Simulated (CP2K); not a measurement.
# Near-edge X-ray absorption of 3-formylthiophene by TDDFT, part 2 of 2

Where do the core excitations of 3-formylthiophene lie (S L₂,₃ edge), and which settings decide that?

CP2K 2026.2; core excitations of 3-formylthiophene by linear-response TDDFT with core-valence separation.

So far. Step 2 (Relaxing the start structure): The optimisation converged. Bond lengths (Å): O1–C2 1.228, C2–C3 1.468, C3–C4 1.431, C3–C7 1.388, C4–C5 1.370, C5–S6 1.728, S6–C7 1.705, C–H 1.086 to 1.118. Step 4 (GW2X correction, S L₂,₃ edge): The lowest line over the strength cut lies at 167.08 eV, against 164.14 eV (PBEh(45%), aug-cc-pVDZ).

**5. Another functional, S L₂,₃ edge**

Level of this step: core excitations by linear-response TDDFT with core-valence separation, all-electron GAPW, BHandHLYP, spin-orbit coupling (CP2K).

Changed: functional from PBEh(45%) to BHandHLYP.

The input, run.inp:

```
&GLOBAL
  PROJECT mol
  RUN_TYPE ENERGY
  PRINT_LEVEL LOW
  PREFERRED_DIAG_LIBRARY SCALAPACK
&END GLOBAL
&FORCE_EVAL
  &DFT
    BASIS_SET_FILE_NAME EMSL_BASIS_SETS
    POTENTIAL_FILE_NAME POTENTIAL
    AUTO_BASIS RI_XAS MEDIUM
    CHARGE 0
    &MGRID
      CUTOFF 300
      REL_CUTOFF 50
      NGRIDS 5
    &END MGRID
    &QS
      METHOD GAPW
    &END QS
    &POISSON
      PERIODIC NONE
      PSOLVER WAVELET
    &END POISSON
    &SCF
      SCF_GUESS ATOMIC
      EPS_SCF 1.0E-07
      MAX_SCF 60
    &END SCF
    &RELATIVISTIC
      METHOD ZORA
      ZORA_TYPE MP
      TRANSFORMATION ATOM
    &END RELATIVISTIC
    &XC
      &XC_FUNCTIONAL
        &HYB_GGA_XC_BHANDHLYP
        &END HYB_GGA_XC_BHANDHLYP
      &END XC_FUNCTIONAL
      &HF
        FRACTION 0.5
        &MEMORY
          MAX_MEMORY 4800
        &END MEMORY
      &END HF
    &END XC
    &XAS_TDP
      &DONOR_STATES
        DEFINE_EXCITED BY_INDEX
        ATOM_LIST 6
        STATE_TYPES 2p
        N_SEARCH 11
        LOCALIZE
      &END DONOR_STATES
      TAMM_DANCOFF T
      N_EXCITED 16
      EXCITATIONS RCS_SINGLET
      EXCITATIONS RCS_TRIPLET
      SOC
      GRID S 150 200
      &KERNEL
        RI_REGION 3
        &XC_FUNCTIONAL
          &HYB_GGA_XC_BHANDHLYP
          &END HYB_GGA_XC_BHANDHLYP
        &END XC_FUNCTIONAL
        &EXACT_EXCHANGE
          FRACTION 0.5
        &END EXACT_EXCHANGE
      &END KERNEL
    &END XAS_TDP
    &LOCALIZE
    &END LOCALIZE
  &END DFT
  &SUBSYS
    &CELL
      ABC 14 14 14
      PERIODIC NONE
    &END CELL
    &TOPOLOGY
      &CENTER_COORDINATES
      &END CENTER_COORDINATES
    &END TOPOLOGY
    &COORD
      O    -2.393160   -1.220121    0.390791
      C    -1.859509   -0.132471    0.187668
      C    -0.415152    0.075554    0.027357
      C     0.585361   -0.944691    0.101941
      C     1.848506   -0.450528   -0.092618
      S     1.829273    1.254776   -0.368970
      C     0.131746    1.325978   -0.225595
      H    -2.476967    0.796253    0.109538
      H     0.352815   -1.989449    0.292135
      H     2.793652   -0.985086   -0.092594
      H    -0.396565    2.269785   -0.329653
    &END COORD
    &KIND O
      BASIS_SET aug-cc-pVDZ
      POTENTIAL ALL
    &END KIND
    &KIND C
      BASIS_SET aug-cc-pVDZ
      POTENTIAL ALL
    &END KIND
    &KIND S
      BASIS_SET aug-cc-pVDZ
      POTENTIAL ALL
    &END KIND
    &KIND H
      BASIS_SET aug-cc-pVDZ
      POTENTIAL ALL
    &END KIND
  &END SUBSYS
&END FORCE_EVAL
```

The run is started by

```bash
$ OMP_NUM_THREADS=2 cp2k.psmp -i run.inp -o run.out
```

Numbers of over 12 decimals in the logs are rounded to 6 here.

Log:

```text
 [... SCF ...]
 Total energy:                                              -667.913983
 [...]
  # Start of calculations for donor state of type 2p for atom   6 of kind S
    The following localized MO(s) have been associated with the donor state(s)
    based on the overlap with the components of a minimal STO basis:
                                             Spin   MO index     overlap(sum)
                                                1          9          1.56449
[...]
1        11      1.000
    Calculations done:
    First singlet XAS excitation energy (eV):                165.877573
    First triplet XAS excitation energy (eV):                162.251367
    First SOC XAS excitation energy (eV):                    162.194616
  !===========================================================================!
  !     End of TDDFPT driven X-rays absorption spectroscopy calculations      !
  !===========================================================================!
 ENERGY| Total FORCE_EVAL ( QS ) energy [hartree]           -667.913983
```

Elapsed: 1.8 min, on 2 threads of Arm Neoverse V1, shared host; peak memory 2.4 GiB; 3.1 min of CPU time.

The lowest line over the strength cut lies at 165.78 eV, against 164.14 eV (PBEh(45%), aug-cc-pVDZ).

**6. GW2X on another functional, S L₂,₃ edge**

Changed: functional from PBEh(45%) to BHandHLYP and GW2X switched on. The orbitals of the earlier run with this functional and basis are copied in, so most of the SCF is skipped.

The input, run.inp:

```
&GLOBAL
  PROJECT mol
  RUN_TYPE ENERGY
  PRINT_LEVEL LOW
  PREFERRED_DIAG_LIBRARY SCALAPACK
&END GLOBAL
&FORCE_EVAL
  &DFT
    BASIS_SET_FILE_NAME EMSL_BASIS_SETS
    POTENTIAL_FILE_NAME POTENTIAL
    AUTO_BASIS RI_XAS MEDIUM
    CHARGE 0
    &MGRID
      CUTOFF 300
      REL_CUTOFF 50
      NGRIDS 5
    &END MGRID
    &QS
      METHOD GAPW
    &END QS
    &POISSON
      PERIODIC NONE
      PSOLVER WAVELET
    &END POISSON
    &SCF
      SCF_GUESS RESTART
      EPS_SCF 1.0E-07
      MAX_SCF 60
    &END SCF
    &RELATIVISTIC
      METHOD ZORA
      ZORA_TYPE MP
      TRANSFORMATION ATOM
    &END RELATIVISTIC
    &XC
      &XC_FUNCTIONAL
        &HYB_GGA_XC_BHANDHLYP
        &END HYB_GGA_XC_BHANDHLYP
      &END XC_FUNCTIONAL
      &HF
        FRACTION 0.5
        &MEMORY
          MAX_MEMORY 4800
        &END MEMORY
      &END HF
    &END XC
    &XAS_TDP
      &DONOR_STATES
        DEFINE_EXCITED BY_INDEX
        ATOM_LIST 6
        STATE_TYPES 2p
        N_SEARCH 11
        LOCALIZE
      &END DONOR_STATES
      TAMM_DANCOFF T
      N_EXCITED 16
      EXCITATIONS RCS_SINGLET
      EXCITATIONS RCS_TRIPLET
      SOC
      GRID S 150 200
      &KERNEL
        RI_REGION 3
        &XC_FUNCTIONAL
          &HYB_GGA_XC_BHANDHLYP
          &END HYB_GGA_XC_BHANDHLYP
        &END XC_FUNCTIONAL
        &EXACT_EXCHANGE
          FRACTION 0.5
        &END EXACT_EXCHANGE
      &END KERNEL
      &GW2X
      &END GW2X
    &END XAS_TDP
    &LOCALIZE
    &END LOCALIZE
  &END DFT
  &SUBSYS
    &CELL
      ABC 14 14 14
      PERIODIC NONE
    &END CELL
    &TOPOLOGY
      &CENTER_COORDINATES
      &END CENTER_COORDINATES
    &END TOPOLOGY
    &COORD
      O    -2.393160   -1.220121    0.390791
      C    -1.859509   -0.132471    0.187668
      C    -0.415152    0.075554    0.027357
      C     0.585361   -0.944691    0.101941
      C     1.848506   -0.450528   -0.092618
      S     1.829273    1.254776   -0.368970
      C     0.131746    1.325978   -0.225595
      H    -2.476967    0.796253    0.109538
      H     0.352815   -1.989449    0.292135
      H     2.793652   -0.985086   -0.092594
      H    -0.396565    2.269785   -0.329653
    &END COORD
    &KIND O
      BASIS_SET aug-cc-pVDZ
      POTENTIAL ALL
    &END KIND
    &KIND C
      BASIS_SET aug-cc-pVDZ
      POTENTIAL ALL
    &END KIND
    &KIND S
      BASIS_SET aug-cc-pVDZ
      POTENTIAL ALL
    &END KIND
    &KIND H
      BASIS_SET aug-cc-pVDZ
      POTENTIAL ALL
    &END KIND
  &END SUBSYS
&END FORCE_EVAL
```

Log:

```text
 [... SCF ...]
 Total energy:                                              -667.913983
 [...]
  # Start of calculations for donor state of type 2p for atom   6 of kind S
    The following localized MO(s) have been associated with the donor state(s)
    based on the overlap with the components of a minimal STO basis:
                                             Spin   MO index     overlap(sum)
                                                1          9          1.56449
[...]
First SOC XAS excitation energy (eV):                    163.745346
    Ionization potentials for XPS (GW2X + SOC):              172.925877
                                                             171.857248
                                                             171.768686
  !===========================================================================!
  !     End of TDDFPT driven X-rays absorption spectroscopy calculations      !
  !===========================================================================!
 ENERGY| Total FORCE_EVAL ( QS ) energy [hartree]           -665.761912
```

The job ended after 36 s (2 threads; peak memory 2.5 GiB).

The closing ENERGY line (-665.762 Ha) differs from the SCF total energy (-667.914 Ha); it is printed after the GW2X step and isn't used here.

The lowest line over the strength cut lies at 167.36 eV, against 164.14 eV (PBEh(45%), aug-cc-pVDZ).

Core ionisation energies at this level: S6 171.77/171.86/172.93 eV; the 2p½ level lies 1.11 eV above the 2p3/2 pair.

**7. Another basis, S L₂,₃ edge**

Changed: basis from aug-cc-pVDZ to aug-pc-1.

The input, run.inp:

```
&GLOBAL
  PROJECT mol
  RUN_TYPE ENERGY
  PRINT_LEVEL LOW
  PREFERRED_DIAG_LIBRARY SCALAPACK
&END GLOBAL
&FORCE_EVAL
  &DFT
    BASIS_SET_FILE_NAME EMSL_BASIS_SETS
    POTENTIAL_FILE_NAME POTENTIAL
    AUTO_BASIS RI_XAS MEDIUM
    CHARGE 0
    &MGRID
      CUTOFF 300
      REL_CUTOFF 50
      NGRIDS 5
    &END MGRID
    &QS
      METHOD GAPW
    &END QS
    &POISSON
      PERIODIC NONE
      PSOLVER WAVELET
    &END POISSON
    &SCF
      SCF_GUESS ATOMIC
      EPS_SCF 1.0E-07
      MAX_SCF 60
    &END SCF
    &RELATIVISTIC
      METHOD ZORA
      ZORA_TYPE MP
      TRANSFORMATION ATOM
    &END RELATIVISTIC
    &XC
      &XC_FUNCTIONAL
        &HYB_GGA_XC_PBEH
          _BETA 0.45
        &END HYB_GGA_XC_PBEH
      &END XC_FUNCTIONAL
      &HF
        FRACTION 0.45
        &MEMORY
          MAX_MEMORY 4800
        &END MEMORY
      &END HF
    &END XC
    &XAS_TDP
      &DONOR_STATES
        DEFINE_EXCITED BY_INDEX
        ATOM_LIST 6
        STATE_TYPES 2p
        N_SEARCH 11
        LOCALIZE
      &END DONOR_STATES
      TAMM_DANCOFF T
      N_EXCITED 16
      EXCITATIONS RCS_SINGLET
      EXCITATIONS RCS_TRIPLET
      SOC
      GRID S 150 200
      &KERNEL
        RI_REGION 3
        &XC_FUNCTIONAL
          &HYB_GGA_XC_PBEH
            _BETA 0.45
          &END HYB_GGA_XC_PBEH
        &END XC_FUNCTIONAL
        &EXACT_EXCHANGE
          FRACTION 0.45
        &END EXACT_EXCHANGE
      &END KERNEL
    &END XAS_TDP
    &LOCALIZE
    &END LOCALIZE
  &END DFT
  &SUBSYS
    &CELL
      ABC 14 14 14
      PERIODIC NONE
    &END CELL
    &TOPOLOGY
      &CENTER_COORDINATES
      &END CENTER_COORDINATES
    &END TOPOLOGY
    &COORD
      O    -2.393160   -1.220121    0.390791
      C    -1.859509   -0.132471    0.187668
      C    -0.415152    0.075554    0.027357
      C     0.585361   -0.944691    0.101941
      C     1.848506   -0.450528   -0.092618
      S     1.829273    1.254776   -0.368970
      C     0.131746    1.325978   -0.225595
      H    -2.476967    0.796253    0.109538
      H     0.352815   -1.989449    0.292135
      H     2.793652   -0.985086   -0.092594
      H    -0.396565    2.269785   -0.329653
    &END COORD
    &KIND O
      BASIS_SET aug-pc-1
      POTENTIAL ALL
    &END KIND
    &KIND C
      BASIS_SET aug-pc-1
      POTENTIAL ALL
    &END KIND
    &KIND S
      BASIS_SET aug-pc-1
      POTENTIAL ALL
    &END KIND
    &KIND H
      BASIS_SET aug-pc-1
      POTENTIAL ALL
    &END KIND
  &END SUBSYS
&END FORCE_EVAL
```

Log:

```text
 [... SCF ...]
 Total energy:                                              -667.610442
 [...]
  # Start of calculations for donor state of type 2p for atom   6 of kind S
    The following localized MO(s) have been associated with the donor state(s)
    based on the overlap with the components of a minimal STO basis:
                                             Spin   MO index     overlap(sum)
                                                1          9          1.56570
[...]
1        11      1.000
    Calculations done:
    First singlet XAS excitation energy (eV):                164.007695
    First triplet XAS excitation energy (eV):                163.711730
    First SOC XAS excitation energy (eV):                    163.395385
  !===========================================================================!
  !     End of TDDFPT driven X-rays absorption spectroscopy calculations      !
  !===========================================================================!
 ENERGY| Total FORCE_EVAL ( QS ) energy [hartree]           -667.610442
```

Elapsed: 1.7 min, on 2 threads; peak memory 2.4 GiB; 3 min of CPU time.

The lowest line over the strength cut lies at 163.60 eV, against 164.14 eV (PBEh(45%), aug-cc-pVDZ).

```tsv
atom	energy (eV)	states	strength, one atom
S6 (bonded to 2 C)	163.60	1	0.0004
	163.99	1	0.0027
	164.29	1	0.0023
	164.71	2	0.0003
```

**8. Another input, S L₂,₃ edge**

In this try the input is made faulty on purpose, to show what that does.

The input, run.inp:

```
&GLOBAL
  PROJECT mol
  RUN_TYPE ENERGY
  PRINT_LEVEL LOW
  PREFERRED_DIAG_LIBRARY SCALAPACK
&END GLOBAL
&FORCE_EVAL
  &DFT
    BASIS_SET_FILE_NAME EMSL_BASIS_SETS
    POTENTIAL_FILE_NAME POTENTIAL
    AUTO_BASIS RI_XAS MEDIUM
    CHARGE 0
    &MGRID
      CUTOFF 300
      REL_CUTOFF 50
      NGRIDS 5
    &END MGRID
    &QS
      METHOD GAPW
    &END QS
    &POISSON
      PERIODIC NONE
      PSOLVER WAVELET
    &END POISSON
    &SCF
      SCF_GUESS RESTART
      EPS_SCF 1.0E-07
      MAX_SCF 60
    &END SCF
    &RELATIVISTIC
      METHOD ZORA
      ZORA_TYPE MP
      TRANSFORMATION ATOM
    &END RELATIVISTIC
    &XC
      &XC_FUNCTIONAL
        &HYB_GGA_XC_PBEH
          _BETA 0.45
        &END HYB_GGA_XC_PBEH
      &END XC_FUNCTIONAL
      &HF
        FRACTION 0.45
        &MEMORY
          MAX_MEMORY 4800
        &END MEMORY
      &END HF
    &END XC
    &XAS_TDP
      &DONOR_STATES
        DEFINE_EXCITED BY_INDEX
        ATOM_LIST 6
        STATE_TYPES 2p
        N_SEARCH 11
        LOCALIZE
      &END DONOR_STATES
      TAMM_DANCOFF T
      N_EXCITED 2
      EXCITATIONS RCS_SINGLET
      EXCITATIONS RCS_TRIPLET
      SOC
      GRID S 150 200
      &KERNEL
        RI_REGION 3
        &XC_FUNCTIONAL
          &HYB_GGA_XC_PBEH
            _BETA 0.45
          &END HYB_GGA_XC_PBEH
        &END XC_FUNCTIONAL
        &EXACT_EXCHANGE
          FRACTION 0.45
        &END EXACT_EXCHANGE
      &END KERNEL
    &END XAS_TDP
    &LOCALIZE
    &END LOCALIZE
  &END DFT
  &SUBSYS
    &CELL
      ABC 14 14 14
      PERIODIC NONE
    &END CELL
    &TOPOLOGY
      &CENTER_COORDINATES
      &END CENTER_COORDINATES
    &END TOPOLOGY
    &COORD
      O    -2.393160   -1.220121    0.390791
      C    -1.859509   -0.132471    0.187668
      C    -0.415152    0.075554    0.027357
      C     0.585361   -0.944691    0.101941
      C     1.848506   -0.450528   -0.092618
      S     1.829273    1.254776   -0.368970
      C     0.131746    1.325978   -0.225595
      H    -2.476967    0.796253    0.109538
      H     0.352815   -1.989449    0.292135
      H     2.793652   -0.985086   -0.092594
      H    -0.396565    2.269785   -0.329653
    &END COORD
    &KIND O
      BASIS_SET aug-cc-pVDZ
      POTENTIAL ALL
    &END KIND
    &KIND C
      BASIS_SET aug-cc-pVDZ
      POTENTIAL ALL
    &END KIND
    &KIND S
      BASIS_SET aug-cc-pVDZ
      POTENTIAL ALL
    &END KIND
    &KIND H
      BASIS_SET aug-cc-pVDZ
      POTENTIAL ALL
    &END KIND
  &END SUBSYS
&END FORCE_EVAL
```

Log:

```text
 [... SCF ...]
 Total energy:                                              -667.674512
 [...]
  # Start of calculations for donor state of type 2p for atom   6 of kind S
    The following localized MO(s) have been associated with the donor state(s)
    based on the overlap with the components of a minimal STO basis:
                                             Spin   MO index     overlap(sum)
                                                1          9          1.56930
[...]
1        11      1.000
    Calculations done:
    First singlet XAS excitation energy (eV):                164.527205
    First triplet XAS excitation energy (eV):                164.287390
    First SOC XAS excitation energy (eV):                    163.964423
  !===========================================================================!
  !     End of TDDFPT driven X-rays absorption spectroscopy calculations      !
  !===========================================================================!
 ENERGY| Total FORCE_EVAL ( QS ) energy [hartree]           -667.674512
```

It took 33 s on 2 threads; peak memory 2.4 GiB; 56 s of CPU time.

The input has a fault: far too few excited states. The lowest line over the strength cut lies at 164.14 eV, against 164.14 eV (PBEh(45%), aug-cc-pVDZ).

```tsv
atom	energy (eV)	states	strength, one atom
S6 (bonded to 2 C)	164.14	1	0.0003
	164.65	1	0.0022
	164.94	1	0.0019
	165.73	2	0.0017
```

**9. The S L₂,₃ edge level by level**

```tsv
level	exact exchange (%)	S6 (eV)
PBEh(45%)	45	164.7
BHandHLYP	50	165.8
PBEh(45%) + GW2X	45	167.7
BHandHLYP + GW2X	50	167.4
```

First maxima of the broadened partial spectra.

**10. Outcome**

```yaml
s_l_edge_leading_lines_pbeh_45_gw2x: S6 167.61 eV
```

**Reading.** Lines are vertical, at one geometry, with no vibrational structure. GW2X ionisation energies and lines can be off by 1 to 2 eV either way, and a good line position may hide errors that cancel. Rydberg lines, and the discretised continuum above threshold, depend on the basis and the box.

[Banner, clock and machine lines of the logs are left out without a mark of their own.]

[Logs are printed without paths, hosts, clocks, repeated set-up lines and the standing remarks that a program may print on its own settings, such as how far it seeks lower states.]

[Hosts, paths, dates, database ids (printed as entryN), source tags and the programs' standing remarks are cut or masked in the printed files.]
